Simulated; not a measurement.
# ZrTeSe monolayer, Janus: phonon inputs changed

Aim: a phonon run on ZrTeSe monolayer, Janus at the usual settings, then tests of other inputs against it.

Method: DFT PBEsol, scalar-relativistic, plane waves, PAW; PAW set soft_1.

**1. The structure**

The cell holds 3 atoms: 1 Zr, 1 Se and 1 Te. Cell: a = 3.808 Å, b = 3.808 Å, c = 30.000 Å, α = 90.0°, β = 90.0°, γ = 120.0°. Vacuum lies along c.

**2. Linear response at the zone centre**

The cell comes from relaxations at this level that are not shown. The zone centre comes first: it holds the modes that light can see, as far as symmetry allows. No field response is asked, since the mesh shows no gap.

File input.yaml:

```yaml
crystal:
  lattice:
    - [3.8077078611, 0.0, 0.0]
    - [-1.9038539306, 3.2975717379, 0.0]
    - [0.0, 0.0, 30.0]
  atoms:
    - { symbol: Zr, position: [0.0, 0.0, 0.3366972572] }
    - { symbol: Se, position: [0.3333333333, 0.6666666667, 0.3863553994] }
    - { symbol: Te, position: [0.6666666667, 0.3333333333, 0.27361401] }
  periodic: [true, true, false]
kpoints:
  mp_grid: { grid: [12, 12, 1] }
hamiltonian:
  xc: pbesol
  pseudopotentials: { kind: paw, paw: { folder: soft_1 }, xc_functional: pbe }
scf:
  occupations: { method: methfessel_paxton, width: 0.2 }
output:
  eigenvalues: true
phonons:
  method: dfpt
```

Launch:

```bash
dft run input.yaml --threads 4 --pin off --max-ram 16384MiB --backend cpu --events-out ev --progress --plain --runs-dir out
```

Numbers of over 12 decimals in the logs are rounded to 6 here.

Output:

```text
Engine: dft, aarch64-unknown-linux-gnu
Pseudopotentials: kind: paw
Pseudopotential: Zr, paw, valence charge 12, recommended cutoff 420 eV (normal), soft_1/Zr.paw
Pseudopotential: Se, paw, valence charge 16, recommended cutoff 420 eV (normal), soft_1/Se.paw
Pseudopotential: Te, paw, valence charge 16, recommended cutoff 420 eV (normal), soft_1/Te.paw
Functional definition: PBEsol
  exchange = pbesol_x
  correlation = pbesol_c
Crystal: 3 atoms, lattice volume = 376.686 Å³
Basis set: ecut = 420 eV, 7325 PW (Γ), exchange–correlation on 54×54×432 points (8 copies of the dense FFT grid, shifted against one another)
Bands: 27, of which v1, the nominal top of the filled ones, is band 22 counted from 1 (21 counted from 0)
Symmetry: 6 space group operations
k-points: 43 of 144 (irreducible under 2 space group operations, time reversal used)
Non-local potential: Zr, projectors of the file, l = 0: 3, l = 1: 2, l = 2: 2, l = 3: 1
Non-local potential: Se, projectors of the file, l = 0: 2, l = 1: 2, l = 2: 3, l = 3: 1
Non-local potential: Te, projectors of the file, l = 0: 2, l = 1: 2, l = 2: 2, l = 3: 1
PAW form: soft (Blöchl's): semilocal exchange-correlation on the pseudo side does not see the compensation charge
PAW frozen core: Zr, regenerated for the run's functional, and the local potential with it (the file was generated under x = pbe(κ = 0.804, μ = 0.219515), c = pbe(β = 0.066725))
PAW frozen core: Se, regenerated for the run's functional, and the local potential with it (the file was generated under x = pbe(κ = 0.804, μ = 0.219515), c = pbe(β = 0.066725))
PAW frozen core: Te, regenerated for the run's functional, and the local potential with it (the file was generated under x = pbe(κ = 0.804, μ = 0.219515), c = pbe(β = 0.066725))
PAW one-centre angular grid: Zr, 590 points (default); XC on 64 Gauss nodes
PAW one-centre angular grid: Se, 590 points (default); XC on 64 Gauss nodes
PAW one-centre angular grid: Te, 590 points (default); XC on 64 Gauss nodes
Initial density: superposition of atomic densities (neutral atoms: chi_scale 0, normalization atom)
Initial wavefunctions: pseudopotential atomic-orbital guess
Functional: x = pbesol(κ = 0.804, μ = 0.123457), c = pbesol(β = 0.046)
SCF iter   1: F=—  HF=-16458.115204 eV  |F-HF|=—  |Δ(HF+E_count)|=         —  Δρ=1.41e-2  dr2=1.39e0  ethr=3.10e-3  ⟨swp⟩=13.4  Hψ=8054  notcnv=0
preconditioner: auto → LDOS  [metal: Δε(μ)=0.127 eV  Ē_g=7.747 eV  σ=0.200 eV  W_gap=0.46  n_scr=24 (ndim 8)  ℏωp=7.7 eV  f_vac=0.750  D(μ)=0.71/eV (n_scr^D=4)  β→1.0]
SCF iter   2: F=—  HF=-16458.307003 eV  |F-HF|=—  |Δ(HF+E_count)|=   1.92e-1  S|Δr|=    0.00e0  Δρ=1.19e-2  dr2=3.15e0  ethr=3.10e-3  ⟨swp⟩=5.1  Hψ=3484  notcnv=0  defer=6  recentre
SCF iter   3: F=—  HF=-16457.763326 eV  |F-HF|=—  |Δ(HF+E_count)|=   5.44e-1  S|Δr|=    0.00e0  Δρ=3.89e-3  dr2=2.62e-1  ethr=3.10e-3  ⟨swp⟩=4.8  Hψ=3555  notcnv=0  defer=6
SCF iter   4: F=—  HF=-16457.727927 eV  |F-HF|=—  |Δ(HF+E_count)|=   3.54e-2  S|Δr|=    0.00e0  Δρ=1.05e-3  dr2=8.60e-3  ethr=5.95e-4  ⟨swp⟩=2.5  Hψ=1799  notcnv=0  defer=6
SCF iter   5: F=—  HF=-16457.726194 eV  |F-HF|=—  |Δ(HF+E_count)|=   1.73e-3  S|Δr|=    0.00e0  Δρ=2.12e-4  dr2=1.40e-4  ethr=1.96e-5  ⟨swp⟩=3.7  Hψ=2408  notcnv=0  defer=6
SCF iter   6: F=—  HF=-16457.726252 eV  |F-HF|=—  |Δ(HF+E_count)|=   5.89e-5  S|Δr|=    0.00e0  Δρ=5.63e-5  dr2=1.96e-5  ethr=3.18e-7  ⟨swp⟩=4.0  Hψ=2840  notcnv=0  defer=6
SCF iter   7: F=—  HF=-16457.726263 eV  |F-HF|=—  |Δ(HF+E_count)|=   1.02e-5  S|Δr|=    0.00e0  Δρ=1.58e-5  dr2=1.36e-6  ethr=4.46e-8  ⟨swp⟩=3.2  Hψ=2192  notcnv=0  defer=6
SCF iter   8: F=—  HF=-16457.726339 eV  |F-HF|=—  |Δ(HF+E_count)|=   7.69e-5  S|Δr|=    0.00e0  Δρ=4.00e-6  dr2=4.92e-8  ethr=3.09e-9  ⟨swp⟩=2.9  Hψ=1736  notcnv=0  defer=6
SCF iter   9: F=—  HF=-16457.726340 eV  |F-HF|=—  |Δ(HF+E_count)|=   2.92e-7  S|Δr|=    0.00e0  Δρ=1.02e-6  dr2=5.03e-9  ethr=1.12e-10  ⟨swp⟩=3.6  Hψ=2698  notcnv=0  defer=6
SCF iter  10: F=—  HF=-16457.726340 eV  |F-HF|=—  |Δ(HF+E_count)|=   1.53e-8  S|Δr|=    0.00e0  Δρ=3.39e-7  dr2=7.72e-10  ethr=1.14e-11  ⟨swp⟩=2.9  Hψ=2349  notcnv=0  defer=6
SCF iter  11: F=—  HF=-16457.726340 eV  |F-HF|=—  |Δ(HF+E_count)|=   2.14e-9  S|Δr|=    0.00e0  Δρ=9.01e-8  dr2=5.82e-11  ethr=1.75e-12  ⟨swp⟩=3.2  Hψ=2220  notcnv=0  defer=6
SCF iter  12: F=-16457.726340 eV  HF=-16457.726340 eV  |F-HF|=5.89e-10  |Δ(HF+E_count)|=  6.95e-10  S|Δr|=    0.00e0  Δρ=3.63e-8  dr2=6.32e-12  ethr=1.00e-12  ⟨swp⟩=16.0  Hψ=8523  notcnv=0
SCF 1 converged in 12 iterations: F = -16457.726340 eV  dr2 = 6.32e-12
  greatest PAW one-centre occupation: 1.000 electrons in one spin orbital (limit 2), on the Se atom at site 1 (counted from 0), in its partial waves of l = 2
DFPT response loops at Γ: preconditioner auto → none (partly filled bands, converged f_vac=0.758); β = 0.50; Broyden in place of MSR1
SCF converged after 12 iterations
Stability not checked: this state was not tested for a lower state beside it, because cold or Methfessel-Paxton smearing, or corrected tetrahedra, fill the levels in a way that the test cannot read (fill_not_monotonic; see scf.lower_state_search)
Free energy (F): -16457.726340 eV
Harris-Foulkes:  -16457.726340 eV  (|F-HF|=5.89e-10)
Internal energy: -16457.723585 eV  (E = F + TS)
E sigma→0 (E₀):  -16457.725651 eV
Entropy (-TS):   -0.002755 eV (-0.918 meV/atom)
Fermi energy:    -4.943605 eV
--- Per-component energies (eV) ---
  E_band       = -1398.304561
  E_kinetic    = 599.825116
  E_local      = -85058.369053  (includes V_loc(G=0)·N_el)
  E_nonlocal   = -208.718826
  E_hartree    = 42163.151681
  E_xc         = -359.974501
  E_vxc        = -374.846671  (∫ρ·V_xc dr)
  E_paw        = -9590.513041  (= ΣΔE_a)
  E_vpaw       = -682.497988  (= ΣTr[D̂ρ^β])
  E_aug_tail   = -0.000305  (compensation charges beyond the density's cutoff)
  E_ewald      = 35995.326360
  E_core_change = 1.548984  (= ΣΔE_core)
  E_smearing   = -0.002755  (= −TS)
  E_closure    = 0.000000  (closes the sum)
  Σ components = -16457.726340   (vs F -16457.726340, Δ=0.00e0)
--- Band table (eV; the first three rows and the last of 43) ---
  k-point 0: bands = [... 18 lower, -7.6678, -6.6473, -4.5434, -4.5434, -4.2083, -4.2083, -3.7949, -1.0412, ... 1 higher]
  k-point 1: bands = [... 18 lower, -7.6445, -6.4464, -5.3256, -4.9631, -4.1117, -3.7769, -3.5298, -1.3514, ... 1 higher]
  k-point 2: bands = [... 18 lower, -7.5970, -6.5817, -6.0972, -5.4122, -4.2819, -3.3130, -3.2361, -1.7867, ... 1 higher]
  k-point 42: bands = [... 18 lower, -8.0599, -7.6720, -7.3699, -6.7471, -3.8042, -3.3206, -2.4912, -1.6700, ... 1 higher]
--- Phonons (Γ-DFPT): 6 representative perturbations + reference, on 43 of 144 k-points (Σ response iterations 26) ---
  k mesh reduced under 2 symmetry operations, with k and −k counted as one. Each operation leaves every solved perturbation unchanged. A smaller set is not used because it would not reduce the number of displacements times k-points to solve
  ASR residual: 9.370e-5 → 0.000e0 eV/Å²; symmetrization residual: 4.988e-5 eV/Å²
  ASR residual per site (eV/Å²): 9.37e-5 4.02e-5 8.41e-5
  Γ frequencies (cm⁻¹): 0.00 0.00 0.00 97.56 97.56 152.27 152.27 155.75 247.59
  non-analytic LO–TO correction: not included (Born effective charges unavailable; polar crystals: no LO–TO splitting at Γ)
```

The job ended after 2.2 min (4 threads of Arm Neoverse V1, shared host; peak memory 1.9 GiB; 8 min of CPU time).

Reading the cycles: dr2 is the Hartree energy of the density residual (eV), the measure of convergence; HF is the Harris–Foulkes estimate of the energy, which meets the free energy F at convergence.

Numbers from this step:

| Item | Value |
| --- | --- |
| gap on the k-mesh | 0 eV |
| sum-rule residual before enforcement | 9.37e-5 eV/Å² |
| point group | 3m |
| area per atom | 4.185 Å² |
| highest optical mode at the zone centre (no LO-TO term) | 247.6 cm⁻¹ |
| lowest optical zone-centre mode | 97.56 cm⁻¹ |

Patterns of degenerate modes are one choice out of their space. The modes at Γ (shares of kinetic energy by element, %):

```
mode  frequency (cm⁻¹)  symmetry  Zr %  Se %  Te %
   1               0.0  acoustic    31    27    43
   2               0.0  acoustic    31    27    43
   3               0.0  acoustic    31    27    43
   4              97.6         E    31    13    56
   5              97.6         E    31    13    56
   6             152.3         E    39    60     1
   7             152.3         E    39    60     1
   8             155.8        A1     3    48    48
   9             247.6        A1    66    25     9
```

Displacements in mode 4 (97.6 cm⁻¹), the largest set to 1:
```
Zr1  0.00 -0.87  0.00
Se2  0.00 -0.61  0.00
Te3  0.00  1.00  0.00
```

Displacements in mode 9 (247.6 cm⁻¹), the largest set to 1:
```
Zr1  0.00  0.00  1.00
Se2  0.00  0.00 -0.66
Te3  0.00  0.00 -0.31
```

Before it was imposed, the acoustic sum rule was missed by 9.4e-5 eV/Å². Small misses are needed for a sound result but don't prove that mesh and cutoff are converged. The lowest optical mode is real, 97.6 cm⁻¹.

**3. Phonons on a q mesh**

Stability and thermal properties need the whole zone. Linear response on a 3×3×1 q mesh gives force constants as far as a supercell of that size would.

Edit input.yaml of step 2 so:

```diff
@@ -21 +21,10 @@
   method: dfpt
+  qmesh: [3, 3, 1]
+  temperatures: { t_max: 1000, t_step: 50 }
+  qpath:
+    path:
+      - [0.0, 0.0, 0.0]
+      - [0.5, 0.0, 0.0]
+      - [0.33333333, 0.33333333, 0.0]
+      - [0.0, 0.0, 0.0]
+    npoints: 10
```

Output:

```text
[...]
Crystal: 3 atoms, lattice volume = 376.686 Å³
Basis set: ecut = 420 eV, 7325 PW (Γ), exchange–correlation on 54×54×432 points (8 copies of the dense FFT grid, shifted against one another)
Bands: 27, of which v1, the nominal top of the filled ones, is band 22 counted from 1 (21 counted from 0)
Symmetry: 6 space group operations
k-points: 19 of 144 (time reversal used)
[...]
SCF iter   1: F=—  HF=-16458.115164 eV  |F-HF|=—  |Δ(HF+E_count)|=         —  Δρ=1.41e-2  dr2=1.40e0  ethr=3.10e-3  ⟨swp⟩=13.4  Hψ=3586  notcnv=0
[...]
SCF iter  12: F=-16457.726340 eV  HF=-16457.726340 eV  |F-HF|=5.75e-10  |Δ(HF+E_count)|=   1.02e-9  S|Δr|=    0.00e0  Δρ=3.91e-8  dr2=7.56e-12  ethr=1.00e-12  ⟨swp⟩=15.7  Hψ=3738  notcnv=0
SCF 1 converged in 12 iterations: F = -16457.726340 eV  dr2 = 7.56e-12
[...]
phonons: the bands overlap, so this run is a metal and interpolates without the dipole-dipole term. If the crystal is really an insulator or semiconductor, its LO-TO splitting is missing
NSCF: frozen V_eff on 19 k-points
[...]
DFPT response loops at q = (0, 0, 0) (fractional): preconditioner auto → none (partly filled bands, converged f_vac=0.758); β = 0.50; Broyden in place of MSR1
[...]
SCF converged after 12 iterations
[...]
Free energy (F): -16457.726340 eV
[...]
Internal energy: -16457.723585 eV  (E = F + TS)
E sigma→0 (E₀):  -16457.725651 eV
Entropy (-TS):   -0.002755 eV (-0.918 meV/atom)
Fermi energy:    -4.943604 eV
[...]
--- Band table (eV; the first three rows and the last of 19) ---
  k-point 0: bands = [... 18 lower, -7.6678, -6.6473, -4.5434, -4.5434, -4.2083, -4.2083, -3.7949, -1.0412, ... 1 higher]
  k-point 1: bands = [... 18 lower, -7.6445, -6.4464, -5.3256, -4.9631, -4.1117, -3.7769, -3.5298, -1.3514, ... 1 higher]
  k-point 2: bands = [... 18 lower, -7.5970, -6.5817, -6.0972, -5.4122, -4.2819, -3.3130, -3.2361, -1.7867, ... 1 higher]
  k-point 18: bands = [... 18 lower, -8.6308, -7.5073, -7.4708, -7.1731, -3.3681, -3.1366, -3.0570, -1.2933, ... 1 higher]
--- Phonons (Γ-DFPT): 6 representative perturbations + reference (Σ response iterations 23) ---
  ASR residual: 7.168e-5 → 0.000e0 eV/Å²; symmetrization residual: 3.556e-5 eV/Å²
  ASR residual per site (eV/Å²): 7.17e-5 4.37e-5 1.88e-5
  Γ frequencies (cm⁻¹): 0.00 0.00 0.00 97.55 97.55 152.27 152.27 155.75 247.59
--- Phonons (arbitrary-q DFPT): 3 irreducible q on the 3×3×1 mesh ---
  q = [0.0000, 0.0000, 0.0000] (star 1, of the zone-centre solve; hermiticity 5.12e-6, symmetrization 6.78e-11): -0.00 0.00 0.00 97.55 97.55 152.27 152.27 155.75 247.59
  q = [0.0000, 0.3333, 0.0000] (star 6, 9 solved perturbations on 78 of 144 k-point pairs; hermiticity 5.73e-6, symmetrization 1.15e-9): 47.94 68.56 91.99 101.48 134.72 147.01 155.38 191.06 229.59
  q = [0.3333, 0.3333, 0.0000] (star 2, 6 solved perturbations in 327 linear systems a pass and spin channel, the states on 78 of 144 k-point pairs; hermiticity 4.37e-6, symmetrization 5.95e-7): 63.52 98.74 107.85 128.03 137.10 147.94 183.75 199.63 219.30
  sum rule: each row above includes the acoustic sum rule's correction from the zone centre's row sums; it moved no ω² by more than (0.46 cm⁻¹)²
  mesh force constants: q→R imaginary residual 0.00e0; ASR residual 7.168e-5 → 0.000e0 eV/Å²; symmetrization residual 4.441e-15 eV/Å²
  interpolated dispersion: 31 rows × 9 modes
  density of states and harmonic sums: on the 21×21×1 q-mesh, interpolated from the force constants of a 3×3×1 supercell (no non-analytic term)
  largest difference from the sums on the solved wave vectors: F 9.88e-2 eV, S 1.25e-4 and C_V 2.58e-5 eV/K
  zero-point energy: 0.072471 eV/cell   skipped modes (ω ≤ 0): 5, of them read as no rigid motion or as one in doubt: 2 (2.721e-2 modes/cell left out, lowest -5.25 cm⁻¹)   left out of the sums: 3.78e-3 of the cell's modes: C_V's classical limit lies that fraction below 3 k_B per atom; for a crystal, a wire or a layer, F and S can be off by more, and a phonons.interpolated_qmesh denser along its periods is the remedy for the sampling
```

It took 9 min on 4 threads; peak memory 2.4 GiB.

This step gave:

```yaml
sum_rule_residual_before_enforcement: 7.17e-5 eV/Å²
lowest_frequency_on_the_path: -5.228 cm⁻¹
highest_frequency_on_the_path_or_at_a_solved_wavevector: 247.6 cm⁻¹
lowest_optical_zone_centre_mode: 97.55 cm⁻¹
lowest_mode_on_the_q_mesh_acoustic_modes_at_gamma_apart: 47.94 cm⁻¹
```

Frequencies (cm⁻¹) solved at each irreducible wavevector; negative means imaginary. Frequencies by wavevector, by row:

```
q in reciprocal lattice units  star  mode 1  mode 2  mode 3  mode 4  mode 5  mode 6  mode 7  mode 8  mode 9
                        0 0 0     1       0       0       0    97.5    97.5   152.3   152.3   155.8   247.6
                   0 0.3333 0     6    47.9    68.6      92   101.5   134.7     147   155.4   191.1   229.6
              0.3333 0.3333 0     2    63.5    98.7   107.8     128   137.1   147.9   183.8   199.6   219.3
```

Symmetry leaves 3 wavevectors to solve. The lowest mode among them, the acoustic zeros apart, lies at q = (0, 0.333, 0) and is real, 47.9 cm⁻¹. Between them the interpolated path dips to 5i cm⁻¹.

**4. Test: Anderson mixing at beta 1.5**

The change under test: Anderson mixing at beta 1.5. Strong mixing can keep the SCF from settling. Against the base run the input also has no q mesh and a cap on SCF iterations.

This step: DFT PBEsol, scalar-relativistic, plane waves, PAW.

input.yaml, the sections that differ from step 3:

```yaml
scf:
  occupations: { method: methfessel_paxton, width: 0.2 }
  max_iter: 50
  mixing: { algorithm: anderson, beta: 1.5, ndim: 1, preconditioner: none }
phonons:
  method: dfpt
# crystal, kpoints, hamiltonian, output: as in step 3
```

Output:

```text
Error: invalid value for `scf.mixing.beta`: must be finite and in (0, 1]; got 1.5
```

The job ended after 0.03 s (4 threads; peak memory 0.034 GiB).

The input was rejected at the start.

The program's message: “Error: invalid value for `scf.mixing.beta`: must be finite and in (0, 1]; got 1.5”

The fault put into the input: mixing far too strong.

**5. Test: listed wavevectors**

The change under test: listed wavevectors. Wavevectors can be solved one by one, with no interpolation.

This step: DFT PBEsol, scalar-relativistic, plane waves, PAW; PAW set soft_1.

Edit input.yaml of step 4 so:

```diff
@@ -17,4 +17,2 @@
   occupations: { method: methfessel_paxton, width: 0.2 }
-  max_iter: 50
-  mixing: { algorithm: anderson, beta: 1.5, ndim: 1, preconditioner: none }
 output:
@@ -23 +21,2 @@
   method: dfpt
+  qpoints: [[0.5, 0, 0], [0.5, 0.5, 0], [0.25, 0, 0]]
```

Output:

```text
[...]
Crystal: 3 atoms, lattice volume = 376.686 Å³
Basis set: ecut = 420 eV, 7325 PW (Γ), exchange–correlation on 54×54×432 points (8 copies of the dense FFT grid, shifted against one another)
Bands: 27, of which v1, the nominal top of the filled ones, is band 22 counted from 1 (21 counted from 0)
Symmetry: 6 space group operations
k-points: 19 of 144 (time reversal used)
[...]
SCF iter   1: F=—  HF=-16458.115164 eV  |F-HF|=—  |Δ(HF+E_count)|=         —  Δρ=1.41e-2  dr2=1.40e0  ethr=3.10e-3  ⟨swp⟩=13.4  Hψ=3586  notcnv=0
[...]
SCF iter  12: F=-16457.726340 eV  HF=-16457.726340 eV  |F-HF|=5.75e-10  |Δ(HF+E_count)|=   1.02e-9  S|Δr|=    0.00e0  Δρ=3.91e-8  dr2=7.56e-12  ethr=1.00e-12  ⟨swp⟩=15.7  Hψ=3738  notcnv=0
SCF 1 converged in 12 iterations: F = -16457.726340 eV  dr2 = 7.56e-12
[...]
SCF converged after 12 iterations
[...]
Free energy (F): -16457.726340 eV
[...]
Internal energy: -16457.723585 eV  (E = F + TS)
E sigma→0 (E₀):  -16457.725651 eV
Entropy (-TS):   -0.002755 eV (-0.918 meV/atom)
Fermi energy:    -4.943604 eV
[...]
--- Band table (eV; the first three rows and the last of 19) ---
  k-point 0: bands = [... 18 lower, -7.6678, -6.6473, -4.5434, -4.5434, -4.2083, -4.2083, -3.7949, -1.0412, ... 1 higher]
  k-point 1: bands = [... 18 lower, -7.6445, -6.4464, -5.3256, -4.9631, -4.1117, -3.7769, -3.5298, -1.3514, ... 1 higher]
  k-point 2: bands = [... 18 lower, -7.5970, -6.5817, -6.0972, -5.4122, -4.2819, -3.3130, -3.2361, -1.7867, ... 1 higher]
  k-point 18: bands = [... 18 lower, -8.6308, -7.5073, -7.4708, -7.1731, -3.3681, -3.1366, -3.0570, -1.2933, ... 1 higher]
[...]
ASR residual: 7.168e-5 → 0.000e0 eV/Å²; symmetrization residual: 3.556e-5 eV/Å²
  ASR residual per site (eV/Å²): 7.17e-5 4.37e-5 1.88e-5
  Γ frequencies (cm⁻¹): 0.00 0.00 0.00 97.55 97.55 152.27 152.27 155.75 247.59
[...]
--- Phonons (arbitrary-q DFPT): 3 explicit q-points ---
  q = [0.5, 0, 0] (6 solved perturbations in 351 linear systems a pass and spin channel, the states on 74 of 144 k-point pairs; hermiticity 2.53e-6, symmetrization 2.56e-9): 63.28 65.16 84.08 112.07 139.05 139.52 151.32 185.02 235.63
[...]
```

The job ended after 11 min (4 threads; peak memory 3.4 GiB; 44 min of CPU time).

Frequencies (cm⁻¹) solved at each listed wavevector; negative means imaginary. Points related by symmetry give equal rows. Frequencies by wavevector, by row:

```
q in reciprocal lattice units  mode 1  mode 2  mode 3  mode 4  mode 5  mode 6  mode 7  mode 8  mode 9
                      0.5 0 0    63.3    65.2    84.1   112.1   139.1   139.5   151.3     185   235.6
                    0.5 0.5 0    63.3    65.2    84.1   112.1   139.1   139.5   151.3     185   235.6
                     0.25 0 0    31.6    54.7    84.5      98   126.7     152     155   194.6   229.3
```

Patterns of degenerate modes are one choice out of their space. Modes at Γ, with each element's share of the kinetic energy:

```
mode  frequency (cm⁻¹)  symmetry  Zr %  Se %  Te %
   1               0.0  acoustic    31    27    43
   2               0.0  acoustic    31    27    43
   3               0.0  acoustic    31    27    43
   4              97.5         E    31    13    56
   5              97.5         E    31    13    56
   6             152.3         E    39    60     1
   7             152.3         E    39    60     1
   8             155.8        A1     3    48    48
   9             247.6        A1    66    25     9
```

Solved one by one, the lowest modes are 63.3 cm⁻¹ at q = (0.5, 0, 0), 63.3 cm⁻¹ at q = (0.5, 0.5, 0) and 31.6 cm⁻¹ at q = (0.25, 0, 0).

(Continued in part 2 of 2.)

[Logs are printed without paths, hosts, clocks, repeated set-up lines and the standing remarks that a program may print on its own settings, such as how far it seeks lower states.]

[Hosts, paths, dates, database ids (printed as entryN), source tags and the programs' standing remarks are cut or masked in the printed files.]
